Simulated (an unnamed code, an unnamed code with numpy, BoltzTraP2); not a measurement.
# CdGeS2 (invented, CuAu-ordered zincblende type): band edges, effective masses and transport, part 3 of 4

Aim: where do the bands of CdGeS2 (invented, CuAu-ordered zincblende type) have their extrema, how heavy are electrons and holes, and what Seebeck coefficient follows?

unnamed code; DFT PBEsol, scalar-relativistic, plane waves, PAW.

So far, gap on the ground-state mesh (eV): step 3 (rough relaxation) 0.0918; step 4 (relaxing the structure) 0.179; step 5 (tight relaxation) 0.175; step 9 (curvature at the band edges) 0.175.

### 10. Boltzmann transport at constant relaxation time

Boltzmann transport with one relaxation time: doping only moves the chemical potential, and τ drops out of the Seebeck and Hall coefficients.

This step: DFT PBEsol, scalar-relativistic, plane waves, PAW (unnamed code with numpy post-processing).

Numbers from this step:

* hole density-of-states mass at 300 K: 0.747 m_e, all valleys
* electron density-of-states mass at 300 K: 0.692 m_e, all valleys; rough where light
* gap used: 0.1754 eV

Rigid bands, constant relaxation time; rows that the mesh does not resolve are left out; y agrees with x. Transport, by row, the first 40 of 48 rows:

```
T (K)  doping (cm^-3, + holes)  mu - E_VBM (eV)  S x (uV/K)  S z (uV/K)  sigma/tau x (1/(Ω m s))  sigma/tau z (1/(Ω m s))  kappa_e/tau x (W/(m K s))  kappa_e/tau z (W/(m K s))  S² sigma/tau x (W/(m K² s))  S² sigma/tau z (W/(m K² s))  R_H, B along z (cm³/C)  Lorenz number (1e-8 V²/K²)  conductivity mass (m_e)  minority/majority carriers  mean S with tau ~ 1/DOS (uV/K)
  300                 -1.00e21           0.5654       -23.8      -126.7                  6.23e19                  2.65e18                    4.55e14                    2.87e13                      3.54e10                      4.25e10                -0.00612                        2.46                    0.665                    5.10e-12                            -0.2
  300                 -3.00e20           0.3425       -67.2       -12.9                  2.01e19                  1.02e18                    1.28e14                    6.88e12                      9.10e10                       1.70e8                 -0.0207                        2.12                    0.614                     9.50e-8                           -59.9
  300                 -1.00e20           0.2622      -135.2       -58.9                  6.71e18                  7.47e17                    4.18e13                    3.63e12                      1.23e11                       2.59e9                 -0.0623                        2.05                    0.597                     6.40e-6                           -82.6
  300                 -3.00e19           0.2084        -210        -137                  1.99e18                  3.45e17                    1.37e13                    1.52e12                      8.79e10                       6.49e9                  -0.208                        2.22                    0.586                     1.70e-4                          -123.6
  300                 -1.00e19           0.1712        -288      -214.5                  6.63e17                  1.35e17                    4.90e12                    8.44e11                      5.50e10                       6.19e9                  -0.621                        2.43                     0.58                      0.0022                          -196.4
  300                 -3.00e18           0.1372      -371.1      -238.9                  2.06e17                  4.72e16                    2.31e12                    1.23e12                      2.84e10                       2.69e9                   -1.96                        4.24                    0.567                       0.026                          -273.7
  300                 -1.00e18            0.112      -380.3       -34.3                  8.68e16                  2.75e16                    2.69e12                    1.98e12                      1.26e10                     32200000                   -4.19                        12.2                        -                        0.17                          -262.3
  300                 -1.00e17           0.0918        -228       256.5                  5.18e16                  3.02e16                    3.85e12                    1.86e12                       2.69e9                       1.99e9                   -4.57                        23.8                        -                        0.82                           -85.9
  300                  1.00e17           0.0866        -154       307.8                  4.84e16                  3.36e16                    4.07e12                    1.71e12                       1.15e9                       3.18e9                    -3.8                        25.2                        -                        0.82                             -16
  300                  1.00e18           0.0664       162.4       386.3                  5.29e16                  6.14e16                    3.73e12                    1.16e12                       1.40e9                       9.16e9                   0.734                        17.2                        -                        0.17                           218.4
  300                  3.00e18           0.0412       306.6         348                  1.04e17                  1.49e17                    2.27e12                    1.14e12                       9.81e9                      1.81e10                    1.62                        5.29                    0.728                       0.026                           279.3
  300                  1.00e19           0.0069       257.1       256.6                  3.23e17                  4.79e17                    2.32e12                    2.72e12                      2.13e10                      3.15e10                   0.609                        2.18                    0.753                      0.0021                             211
  300                  3.00e19           -0.032       175.9       171.6                  9.56e17                  1.41e18                    5.80e12                    8.08e12                      2.96e10                      4.15e10                   0.207                        1.98                    0.764                     1.60e-4                           132.1
  300                  1.00e20          -0.0967          99        93.4                  3.10e18                  4.43e18                    2.01e13                    2.76e13                      3.04e10                      3.86e10                  0.0616                        2.13                    0.795                     3.90e-6                            62.4
  300                  3.00e20           -0.201        52.9        44.4                  8.67e18                  1.13e19                    6.11e13                    7.63e13                      2.43e10                      2.23e10                  0.0199                        2.31                    0.885                     2.30e-8                            21.5
  300                  1.00e21           -0.373        56.9        24.6                  2.38e19                  2.21e19                    2.17e14                    1.73e14                      7.68e10                      1.34e10                 0.00468                         2.9                     1.21                    8.80e-12                           -33.7
  600                 -1.00e21           0.5551       -50.4      -198.2                  6.13e19                  4.66e18                    8.71e14                    9.77e13                      1.56e11                      1.83e11                -0.00613                        2.41                    0.664                     1.10e-6                           -16.3
  600                 -3.00e20           0.3334      -115.5       -74.9                  1.98e19                  9.87e17                    2.27e14                    2.23e13                      2.65e11                       5.54e9                 -0.0207                        1.95                    0.623                     2.50e-4                           -96.8
  600                 -1.00e20           0.2325      -197.3       -95.1                  6.72e18                  5.60e17                    7.83e13                    1.33e13                      2.62e11                       5.07e9                 -0.0615                        2.02                    0.607                      0.0053                          -151.3
  600                 -3.00e19           0.1578      -266.8        -1.3                  2.22e18                  3.16e17                    4.80e13                    2.16e13                      1.58e11                       497000                  -0.179                        4.12                        -                        0.07                          -183.7
  600                 -1.00e19           0.1144      -250.7       175.7                  1.16e18                  3.30e17                    6.06e13                    2.30e13                      7.31e10                      1.02e10                  -0.287                        9.06                        -                        0.34                          -126.6
  600                 -3.00e18           0.0941        -196       236.8                  9.23e17                  3.98e17                    7.08e13                    2.07e13                      3.55e10                      2.23e10                  -0.288                        12.1                        -                        0.71                           -57.9
  600                 -1.00e18           0.0879      -171.7       248.9                  8.76e17                  4.27e17                    7.36e13                    1.99e13                      2.58e10                      2.65e10                  -0.273                        12.8                        -                        0.89                           -33.5
  600                 -1.00e17           0.0852      -159.6       253.4                  8.58e17                  4.42e17                    7.47e13                    1.95e13                      2.19e10                      2.84e10                  -0.264                          13                        -                        0.99                           -22.2
  600                  1.00e17           0.0846      -156.8       254.3                  8.54e17                  4.46e17                    7.49e13                    1.94e13                      2.10e10                      2.88e10                  -0.262                        13.1                        -                        0.99                           -19.7
  600                  1.00e18           0.0818      -143.9       258.1                  8.39e17                  4.62e17                    7.59e13                    1.91e13                      1.74e10                      3.08e10                   -0.25                        13.3                        -                        0.89                            -8.3
  600                  3.00e18           0.0756      -113.4       264.6                  8.12e17                  5.03e17                    7.77e13                    1.83e13                      1.05e10                      3.52e10                   -0.22                        13.6                        -                        0.71                            16.6
  600                  1.00e19            0.055        -2.7       270.4                  7.94e17                  6.81e17                    7.83e13                    1.66e13                      5650000                      4.98e10                 -0.0846                        12.7                        -                        0.34                            89.1
  600                  3.00e19           0.0098         161       237.4                  1.12e18                  1.37e18                    5.95e13                    1.86e13                      2.89e10                      7.73e10                  0.0975                        6.36                        -                       0.066                             152
  600                  1.00e20          -0.0713       167.3       157.2                  3.00e18                  4.01e18                    5.37e13                    4.45e13                      8.41e10                      9.91e10                  0.0576                        2.53                    0.847                      0.0045                           109.9
  600                  3.00e20          -0.1812       116.9        89.1                  8.30e18                  1.02e19                    1.37e14                    1.23e14                      1.13e11                      8.08e10                  0.0192                        2.47                    0.947                     1.80e-4                            45.7
  600                  1.00e21          -0.3367       109.3        52.4                  2.36e19                  2.05e19                    4.20e14                    2.88e14                      2.82e11                      5.63e10                  0.0046                        2.78                     1.25                     2.60e-6                           -14.7
  900                 -1.00e21           0.5396       -77.6      -237.4                  5.98e19                  7.21e18                    1.21e15                    2.01e14                      3.60e11                      4.07e11                -0.00614                         2.3                    0.667                     9.60e-5                           -34.4
  900                 -3.00e20           0.3139      -149.9      -178.7                  1.96e19                  1.26e18                    3.51e14                    9.53e13                      4.40e11                      4.01e10                 -0.0204                        2.19                    0.632                      0.0058                          -118.1
  900                 -1.00e20           0.1961      -213.1         0.4                  7.29e18                  7.82e17                    2.08e14                    9.45e13                      3.31e11                       101000                 -0.0534                         3.7                        -                       0.073                          -158.3
  900                 -3.00e19           0.1239      -201.4       175.1                  3.78e18                  9.32e17                    2.58e14                    8.42e13                      1.53e11                      2.86e10                  -0.086                        7.84                        -                        0.39                          -116.4
  900                 -1.00e19           0.0979      -163.5       211.9                  3.14e18                  1.12e18                    2.92e14                    7.55e13                      8.39e10                      5.01e10                 -0.0868                        9.91                        -                        0.73                           -73.8
  900                 -3.00e18           0.0885      -143.8       220.2                  2.97e18                  1.20e18                    3.03e14                    7.24e13                      6.15e10                      5.84e10                 -0.0835                        10.6                        -                        0.91                           -55.6
  900                 -1.00e18           0.0858      -137.6       222.1                  2.93e18                  1.23e18                    3.06e14                    7.16e13                      5.55e10                      6.08e10                 -0.0821                        10.7                        -                        0.97                           -50.2
  900                 -1.00e17           0.0845      -134.7       222.9                  2.91e18                  1.24e18                    3.08e14                    7.12e13                      5.29e10                      6.19e10                 -0.0814                        10.8                        -                           1                           -47.7
```

Mean of the diagonal. The Seebeck coefficient by p-type doping:

```
p-type doping (cm^-3)  300 K (μV/K)  600 K (μV/K)  900 K (μV/K)
               1.0e17          -0.1         -19.8           -15
               1.0e18           237          -9.9         -12.8
               3.0e18           320          12.6          -7.8
               1.0e19           257          88.3          10.2
               3.0e19           174           186          62.5
               1.0e20          97.1           164           163
               3.0e20          50.1           108           163
               1.0e21          46.1          90.3           128
```

The density of states has structure finer than the step of the table below, so its rows give means over 0.1 eV, whole bins alone (the curve runs from -1.5 to 1.66 eV). Peaks (eV: height): -0.44: 3.34, 1.50: 4.15.

The density of states by energy, zero at the valence-band maximum; means over each step:

```
energy (eV)  density of states (states/eV/cell)
       -1.4                                1.01
       -1.3                                1.14
       -1.2                                1.26
       -1.1                                1.39
       -1.0                                1.53
       -0.9                                1.70
       -0.8                                1.61
       -0.7                                1.54
       -0.6                                1.85
       -0.5                                2.88
       -0.4                                1.31
       -0.3                               0.373
       -0.2                               0.247
       -0.1                               0.153
        0.0                              0.0348
        0.1                                   0
        0.2                              0.0553
        0.3                               0.276
        0.4                               0.312
        0.5                               0.322
        0.6                               0.450
        0.7                               0.628
        0.8                               0.860
        0.9                                1.09
        1.0                                1.38
        1.1                                1.80
        1.2                                2.10
        1.3                                2.45
        1.4                                2.98
        1.5                                3.65
        1.6                                2.78
```

The hot, lightly doped rows show conduction by both carriers. Its onset is set by the gap, which a semilocal level does not get right.

Settings: bands on 14×14×10 points, 1384 star functions (5 a point), sums on 81×81×60; no shift of the gap.

The thermal density-of-states mass of electrons, 0.69 mₑ, differs from 0.61 mₑ from the curvature and the valley count: further valleys within a few kT add their states.

Measured cost of this study's runs, whether or not they are used above (unnamed code, PBEsol, CdGeS2, 4 atoms, cutoff 420 eV), all on 2 threads of Intel Xeon Platinum 8488C (Sapphire Rapids), shared host:

| run | k-mesh | dense mesh | runs | wall time |
| --- | --- | --- | --- | --- |
| SCF | 6×6×4 | – | 1 | 3.2 s |
| cell relaxation | 6×6×4 | – | 1 | 12 s |
| cell relaxation | 8×8×6 | – | 2 | 17 to 25 s each |
| SCF, dense-mesh levels and bands, from a saved state | 8×8×6 | 14×14×10 | 1 | 20 s |
| SCF and states at listed k-points, from a saved state | 8×8×6 | – | 3 | 5.2 to 21 s each |

[end of part 3 of 4]

[Launcher and loader lines and one remark on files are left out of these logs.]

[Logs are printed without paths, hosts, clocks, repeated set-up lines and the standing remarks that a program may print on its own settings, such as how far it seeks lower states.]

[Hosts, paths, dates, database ids (printed as entryN), source tags and the programs' standing remarks are cut or masked in the printed files.]
